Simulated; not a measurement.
# Barriers and T(E) in SiC/Mg, part 3 of 5

Is SiC/Mg a contact for electrons or for holes? The semiconductor is SiC zinc blende(111), undoped, with its far face capped by hydrogen, and the metal is Mg hcp(0001), with SiC wurtzite(0001) between them (whole bilayers). After relaxation the nearest pair at the metal is Mg–Si at 2.92 Å, at a slant. The common net has a side of 3.094 Å, which strains the semiconductor by -0.1 %, the layer between by +0.1 % and the metal by -3.0 %, against typed lattice constants near PBE's. The first steps treat the bulk crystals alone.

PBE DFT, plane waves, PAW files (the session's first sound run).

So far. Step 4 (Relaxation): The largest force component on a free atom ends at 0.032 eV/Å. At one or more of this run's solves the program warned of density in the dipole ramp over its bound, where dipole, forces and levels can be off.

## Step 5: The contact's transmission, atomic planes in the barrier 8, gap between the electrodes 12.49 Å

This step: PBE DFT, plane waves, PAW files; ballistic transmission by layer matching between semi-infinite leads.

System of this step: SiC/Mg. The cell holds 35 atoms: 11 C, 11 Si, 12 Mg and 1 H. Its edges and angles: a = 3.094 Å, b = 3.094 Å, c = 72.102 Å, α = 90.0°, β = 90.0°, γ = 120.0°. Regions: left electrode, 14 atoms (7 C and 7 Si); barrier, 8 atoms (4 C and 4 Si); right electrode, 12 atoms (12 Mg). Vacuum lies along c.

The semiconductor is one lead and the metal the other. The lead's open channels mark its band edges against the Fermi level.

Input file input.yaml:

```yaml
crystal:
  lattice:
    - [3.094, 0.0, 0.0]
    - [-1.547, 2.6794825993, 0.0]
    - [0.0, 0.0, 72.1018992989]
  atoms:
    - { symbol: C, position: [0.66666667, 0.33333333, 0.1123410074] }
    - { symbol: Si, position: [0.0, 0.0, 0.1211139221] }
    - { symbol: C, position: [0.0, 0.0, 0.1474174815] }
    - { symbol: Si, position: [0.33333333, 0.66666667, 0.1561903962] }
    - { symbol: C, position: [0.33333333, 0.66666667, 0.1824939556] }
    - { symbol: Si, position: [0.66666667, 0.33333333, 0.1912668703] }
    - { symbol: C, position: [0.66666667, 0.33333333, 0.2175704296] }
    - { symbol: Si, position: [0.0, 0.0, 0.2263433444] }
    - { symbol: C, position: [0.0, 0.0, 0.2526469037] }
    - { symbol: Si, position: [0.33333333, 0.66666667, 0.2614198185] }
    - { symbol: C, position: [0.33333333, 0.66666667, 0.2877233778] }
    - { symbol: Si, position: [0.66666667, 0.33333333, 0.2964962926] }
    - { symbol: C, position: [0.66666667, 0.33333333, 0.3228025179] }
    - { symbol: Si, position: [0.0, 0.0, 0.3315311282] }
    - { symbol: C, position: [0.0, 0.0, 0.3578410621] }
    - { symbol: Si, position: [0.33333333, 0.66666667, 0.3666267027] }
    - { symbol: C, position: [0.33333333, 0.66666667, 0.3930267185] }
    - { symbol: Si, position: [0.0, 0.0, 0.4018024832] }
    - { symbol: C, position: [0.0, 0.0, 0.4282059885] }
    - { symbol: Si, position: [0.33333333, 0.66666667, 0.4369685847] }
    - { symbol: C, position: [0.33333333, 0.66666667, 0.4634218618] }
    - { symbol: Si, position: [0.0, 0.0, 0.4725664989] }
    - { symbol: Mg, position: [0.33333333, 0.66666667, 0.5046896762] }
    - { symbol: Mg, position: [0.0, 0.0, 0.5407796958] }
    - { symbol: Mg, position: [0.33333333, 0.66666667, 0.5765081386] }
    - { symbol: Mg, position: [0.0, 0.0, 0.6127755875] }
    - { symbol: Mg, position: [0.33333333, 0.66666667, 0.6490430364] }
    - { symbol: Mg, position: [0.0, 0.0, 0.6853104853] }
    - { symbol: Mg, position: [0.33333333, 0.66666667, 0.7215779342] }
    - { symbol: Mg, position: [0.0, 0.0, 0.7578453831] }
    - { symbol: Mg, position: [0.33333333, 0.66666667, 0.7941128321] }
    - { symbol: Mg, position: [0.0, 0.0, 0.830380281] }
    - { symbol: Mg, position: [0.33333333, 0.66666667, 0.8666477299] }
    - { symbol: Mg, position: [0.0, 0.0, 0.9029151788] }
    - { symbol: H, position: [0.66666667, 0.33333333, 0.0970848212] }
kpoints:
  mp_grid: { grid: [12, 12, 1] }
scf:
  occupations: { method: fermi_dirac, width: 0.1 }
  max_iter: 150
hamiltonian:
  xc: pbe
efield:
  axis: 3
  dipole_correction: true
output:
  transmission:
    kmesh: [18, 18]
    e_range: [-2.5, 2.5]
    de: 0.05
    leads: [[5, 7], [28, 30]]
  dos: { projected: true, e_range: [-6, 5], de: 0.05 }
  write_potential: true
  write_density: true
  volumetric_format: npy
  elf: true
```

The run is started by

```console
$ dft run input.yaml --threads 4 --pin off --max-ram 10240MiB --backend cpu --events-out ev --progress --plain --runs-dir out
```

Numbers of over 12 decimals in the logs are rounded to 6 here.

The log of the run:

```text
[...]
Crystal: 35 atoms, lattice volume = 597.748 Å³
Basis set: ecut = 420 eV, 11641 PW (Γ)
Bands: 140, of which v1, the nominal top of the filled ones, is band 105 counted from 1 (104 counted from 0)
Symmetry: 6 space group operations
[...]
k-points: 19 of 144 (time reversal used)
[...]
SCF iter   1: F=—  HF=-32859.416334 eV  |F-HF|=—  |Δ(HF+E_count)|=         —  Δρ=2.80e-3  dr2=4.02e0  ethr=1.77e-3  p=-0.065 e·Å  D=-1.96e-2 V/Å  ΔV_dip=1.41 eV  dr2_dipole=1.94e0  V_vac-E_F(+/−)=3.65/2.35 eV  ⟨swp⟩=11.2  Hψ=15075  notcnv=0  defer=206
[...]
SCF iter  15: F=-32859.345409 eV  HF=-32859.345409 eV  |F-HF|=2.00e-8  |Δ(HF+E_count)|=   1.52e-8  Δρ=9.75e-7  dr2=2.10e-8  ethr=4.78e-11  p=-0.039 e·Å  D=-1.18e-2 V/Å  ΔV_dip=0.85 eV  dr2_dipole=3.09e-9  V_vac-E_F(+/−)=3.60/2.84 eV  ⟨swp⟩=19.5  Hψ=11071  notcnv=0
[...]
SCF 1 converged in 15 iterations: F = -32859.345409 eV  dr2 = 2.10e-8
[...]
transmission: 222 of 2220 steps passed
transmission: 444 of 2220 steps passed
[...]
transmission: 2220 of 2220 steps passed
WARN: The output density's exchange-correlation potential varies sharply where the density is thin. Do not read a vacuum level from v_tot or v_xc, or from such a field of the output density. On a cell that repeats whose density bears no net charge and no dipole along the vacuum's axis use v_es (v_loc + v_h of the components); under efield.dipole_correction with no amplitude use v_es + v_field, which holds any externa [...]
SCF converged after 15 iterations
Free energy (F): -32859.345409 eV
[...]
Internal energy: -32859.146078 eV  (E = F + TS)
E sigma→0 (E₀):  -32859.245743 eV
Entropy (-TS):   -0.199331 eV (-5.695 meV/atom)
Fermi energy:    6.277988 eV
Dipole field:    D = -0.011843 V/Å  (p = -0.039123 e·Å, saw-weighted, corrected)
Work function:   Φ+ = 3.6059 eV (in doubt: plateau slope 5.7e-1 eV/Å)   Φ− = 2.8419 eV
[...]
--- Band table (eV; the first three rows and the last of 19) ---
  k-point 0: bands = [... 101 lower, 4.7957, 4.7957, 4.9643, 4.9643, 5.5297, 6.3744, 7.2569, 8.1559, ... 31 higher]
  k-point 1: bands = [... 101 lower, 4.6602, 4.7327, 4.7731, 4.8894, 5.6497, 6.4955, 7.3777, 8.2764, ... 31 higher]
  k-point 2: bands = [... 101 lower, 4.5135, 4.5775, 4.6698, 5.0704, 6.0089, 6.8524, 7.7294, 8.6209, ... 31 higher]
  k-point 18: bands = [... 101 lower, 6.1359, 6.1483, 6.2978, 6.3298, 6.3853, 6.4913, 6.5087, 6.6967, ... 31 higher]
--- Transmission ---
  basis      : 73 plane waves across, 60 finite elements along
  points     : 37, standing for a mesh of 18 x 18
  energies   : 101 from -2.500000 to 2.500000 eV about the Fermi level, 0.050000 eV apart; the leads are filled to 0.000000 eV, and channels, transmission and decay are at 0.000000 eV
  crystal 0  : C1Si1, at the sites [5, 7], period 2.5291 Å, over 21.50 Å; its Hamiltonian steps by up to 51.4 meV: too much for a lead, lay more layers or, if its atoms are ordered, name the step of that order
    offset         : up to 0.0000 Å between an atom of the period and one for which it stands
    channels       : 9.259259e-3 a spin
    conductance    : none, the energies end too early or step too widely for 300 K: set another output.transmission.e_range or a lower de, or, where they end at an eighth of basis.ecutwfc, a higher one
    slowest decay  : 0.0787 /Å at (0.4444, 0.0000)
  crystal 1  : Mg2, at the sites [28, 30], period 5.2299 Å, over 26.15 Å; its Hamiltonian steps by up to 12.3 meV
[...]
channels       : 8.734568e-1 a spin
[...]
slowest decay  : 0.0133 /Å at (0.1667, 0.1667)
  junction   : crystal 0 to crystal 1, 19.48 to 48.80 Å
    transmission   : 5.293324e-4 a spin
[...]
```

Elapsed: 3.4 min, on 4 threads of Arm Neoverse V1, shared host; peak memory 2.9 GiB.

Reading the cycles: dr2 is the Hartree energy of the density residual (eV), the measure of convergence; HF is the Harris–Foulkes estimate of the energy, which meets the free energy F at convergence.

Numbers from this step:

| Item | Value |
| --- | --- |
| free energy | -32859.3454 eV |
| Fermi energy | 6.278 eV |
| level to which the leads are filled | 0 eV from the Fermi level |
| transmission at the Fermi level (a spin, zone mean) | 5.29e-4 |
| channels of the lower lead | 0.009259 |
| channels of the upper lead | 0.8735 |
| potential step in the lower lead | 51.4 meV |
| potential step in the upper lead | 12.3 meV |

One spin. Transmission, zone mean against energy, zero at the Fermi level:

```csv
energy (eV),"transmission, zone mean"
-2.50,0.201
-2.35,0.159
-2.25,0.131
-2.10,0.0855
-1.95,0.0712
-1.80,0.0366
-1.70,0.0146
-1.55,0.00223
-1.40,0
-1.30,0
-1.15,0
-1.00,0
-0.90,0
-0.75,0
-0.60,0
-0.45,0
-0.35,0
-0.20,0
-0.05,0
0.00,5.3e-4
0.05,6.5e-4
0.20,0.00356
0.35,0.00463
0.45,0.00694
0.60,0.00820
0.75,0.0121
0.90,0.0135
1.00,0.0157
1.15,0.0278
1.20,0.0585
1.30,0.0343
1.40,0.0316
1.55,0.0503
1.70,0.0742
1.80,0.0979
1.95,0.145
2.10,0.164
2.25,0.211
2.35,0.225
2.40,0.262
2.50,0.221
```

One spin. The open channels, zone mean by energy, zero at the Fermi level:

```csv
energy (eV),lower lead,upper lead
-2.400,0.972,0.836
-2.200,0.731,0.873
-2.000,0.509,0.929
-1.800,0.361,0.944
-1.600,0.157,0.907
-1.400,0,0.966
-1.200,0,1.00
-1.000,0,1.02
-0.800,0,0.910
-0.600,0,0.855
-0.400,0,0.806
-0.200,0,0.892
0.000,0.00926,0.873
0.200,0.0648,0.929
0.400,0.0648,0.954
0.600,0.139,1.05
0.800,0.176,1.27
1.000,0.213,1.27
1.200,0.306,1.25
1.400,0.343,1.32
1.600,0.472,1.32
1.800,0.528,1.23
2.000,0.602,1.28
2.200,0.639,1.34
2.400,0.769,1.47
```

Transmission over k1 and k2. At 0.0000 eV from the Fermi level.

Ten even steps from '0' (0.0000) to '9' (0.0572):
```
000000000000000000
000000000000000000
000000000000000000
000000000000000000
000000000000000000
000000000000000000
000000000000000000
000000000000000000
900000000000000000
000000000000000000
000000000000000000
000000000000000000
000000000000000000
000000000000000000
000000000000000000
000000000000000000
000000000000000000
900000000900000000
```
Columns: k1 (b1) from -0.5 to 0.444; rows upwards: k2 (b2) from -0.5 to 0.444.

Projected DOS an atom over height of the atomic layer and energy from the Fermi level. Layers: H C Si C Si C Si C Si C Si C Si C Si C Si C Si C Si C Si Mg Mg Mg Mg Mg Mg Mg Mg Mg Mg Mg Mg; projections on atoms miss part of the total, and the computed bands can run out at the top of the range; a column is the mean of 3 neighbouring layers, the last of those left over.

Values in states/eV, 22 rows by 12 columns, each cell a mean:
```
0.248 0.242 0.280 0.230 0.294 0.266 0.335 0.217 0.035 0.025 0.027 0.032
0.275 0.288 0.370 0.310 0.352 0.273 0.323 0.232 0.043 0.040 0.041 0.057
0.260 0.291 0.334 0.269 0.310 0.279 0.366 0.225 0.055 0.053 0.054 0.052
0.194 0.236 0.313 0.283 0.329 0.269 0.298 0.215 0.064 0.064 0.059 0.061
0.174 0.153 0.174 0.161 0.204 0.220 0.275 0.193 0.076 0.080 0.079 0.069
0.100 0.121 0.141 0.115 0.150 0.201 0.276 0.176 0.077 0.080 0.081 0.085
0.040 0.098 0.101 0.098 0.121 0.127 0.129 0.162 0.079 0.085 0.080 0.102
0.021 0.069 0.081 0.072 0.094 0.061 0.041 0.147 0.101 0.086 0.106 0.125
0.007 0.031 0.048 0.044 0.055 0.026 0.025 0.159 0.134 0.152 0.137 0.150
0.001 0.006 0.014 0.016 0.017 0.008 0.020 0.180 0.159 0.138 0.135 0.119
0.000 0.000 0.000 0.000 0.000 0.002 0.014 0.136 0.158 0.125 0.122 0.112
0.000 0.000 0.000 0.000 0.000 0.002 0.015 0.129 0.106 0.129 0.138 0.179
0.044 0.036 0.011 0.010 0.003 0.008 0.028 0.157 0.170 0.203 0.196 0.240
0.154 0.221 0.163 0.249 0.104 0.152 0.120 0.227 0.263 0.256 0.261 0.285
0.235 0.435 0.297 0.428 0.257 0.340 0.203 0.362 0.259 0.261 0.261 0.284
0.304 0.591 0.399 0.563 0.376 0.530 0.353 0.452 0.266 0.279 0.282 0.299
0.334 0.649 0.424 0.607 0.458 0.639 0.432 0.409 0.282 0.280 0.271 0.274
0.336 0.609 0.461 0.604 0.464 0.703 0.540 0.422 0.244 0.251 0.244 0.269
0.315 0.617 0.513 0.589 0.447 0.573 0.498 0.412 0.278 0.277 0.289 0.236
0.319 0.563 0.416 0.545 0.448 0.479 0.361 0.359 0.213 0.213 0.207 0.219
0.314 0.419 0.349 0.435 0.397 0.451 0.349 0.341 0.207 0.205 0.217 0.157
0.368 0.315 0.319 0.365 0.327 0.374 0.303 0.286 0.147 0.146 0.135 0.157
```
Columns: height of the atomic layer (Å) from 7.94 to 63.8 (not evenly spaced); rows upwards: energy from the Fermi level (eV) from -6 to 5.

ELF in the ca plane at fractional y = 1.000, with atoms of Si and C and Mg within 0.2 Å of it. It is the smooth field of the valence electrons, not physical close to the nuclei.

Ten even steps from '0' (0.00) to '9' (0.92), each cell a mean:
```
00000000000000000001332249963674000011001332
00000000000000000012577446778984112443112577
00000000000000001333688732357863246887324688
00000000000000014554578620124433468998434677
00000000000000013444578631135653357998434678
00000000000000000113588644578973124675223688
00000000000000000002464248876874101222102454
00000000000000000001222359940474000000001222
```
Columns run along c (16.0 Å, from fractional 0.01 to 0.23 of the cell), rows up along a (3.1 Å). Atoms in or near the plane, at fractional coordinates: Si at (0.12, 0.00), C at (0.15, 0.00), Si at (0.23, 0.00).

Electrostatic potential energy in the ca plane at fractional y = 1.000, with atoms of Si and C and Mg within 0.2 Å of it. With pseudopotentials it is smooth inside the atoms' cores, unlike the true potential.

Ten even steps from '0' (-56 eV) to '9' (8 eV), each cell a mean:
```
99851027730389998510279999999984005899999999
99975468987899999854689999999997668999999999
99998899999889999988999998999999999999988999
99999999999878999999999988899999999999988999
99999999999888999999999988899999999999988999
99987789998899999877899999999998889999999999
99863248863699999632479999999986237999999999
99840016710189998400169999999972004899999999
```
Columns run along c (16.0 Å, from fractional 0.38 to 0.60 of the cell; values clipped at the 3rd and 97th percentile), rows up along a (3.1 Å). Atoms in or near the plane, at fractional coordinates: Si at (0.40, 0.00), C at (0.43, 0.00), Si at (0.47, 0.00), Mg at (0.54, 0.00).

Valence density in the ca plane at fractional y = 1.000, with atoms of Si and C and Mg within 0.2 Å of it. It is the smooth field of the valence electrons, not physical close to the nuclei.

Ten steps, logarithmic in the rise over the least value, from '0' (0 e/Å³) to '9' (23 e/Å³), each cell a mean:
```
00110012344421001100111000000015884000000000
00112111223321001121110000000001320000000000
00122110012211001221100000000000000000000000
01122100001110011221000000000000000000000000
01122100001111011221000000000000000000000000
00122111122211001221110000000000000000000000
00111112234321001111111000000003662000000000
00010012344421000100111000000016995000000000
```
Columns run along c (16.0 Å, from fractional 0.38 to 0.60 of the cell), rows up along a (3.1 Å). Atoms in or near the plane, at fractional coordinates: Si at (0.40, 0.00), C at (0.43, 0.00), Si at (0.47, 0.00), Mg at (0.54, 0.00).

The semiconductor's channels close between -1.45 and +0.00 eV. In the worse lead the potential repeats within 51 meV, which the program flags as too much for a lead, so a field runs through the lead, as a polar stacking gives, or the lead is short. At one or more of this run's solves the program warned of density in the dipole ramp over its bound, where dipole, forces and levels can be off.

(Continued in part 4 of 5.)

[Logs are printed without paths, hosts, clocks, repeated set-up lines and the standing remarks that a program may print on its own settings, such as how far it seeks lower states.]

[Hosts, paths, dates, database ids (printed as entryN), source tags and the programs' standing remarks are cut or masked in the printed files.]
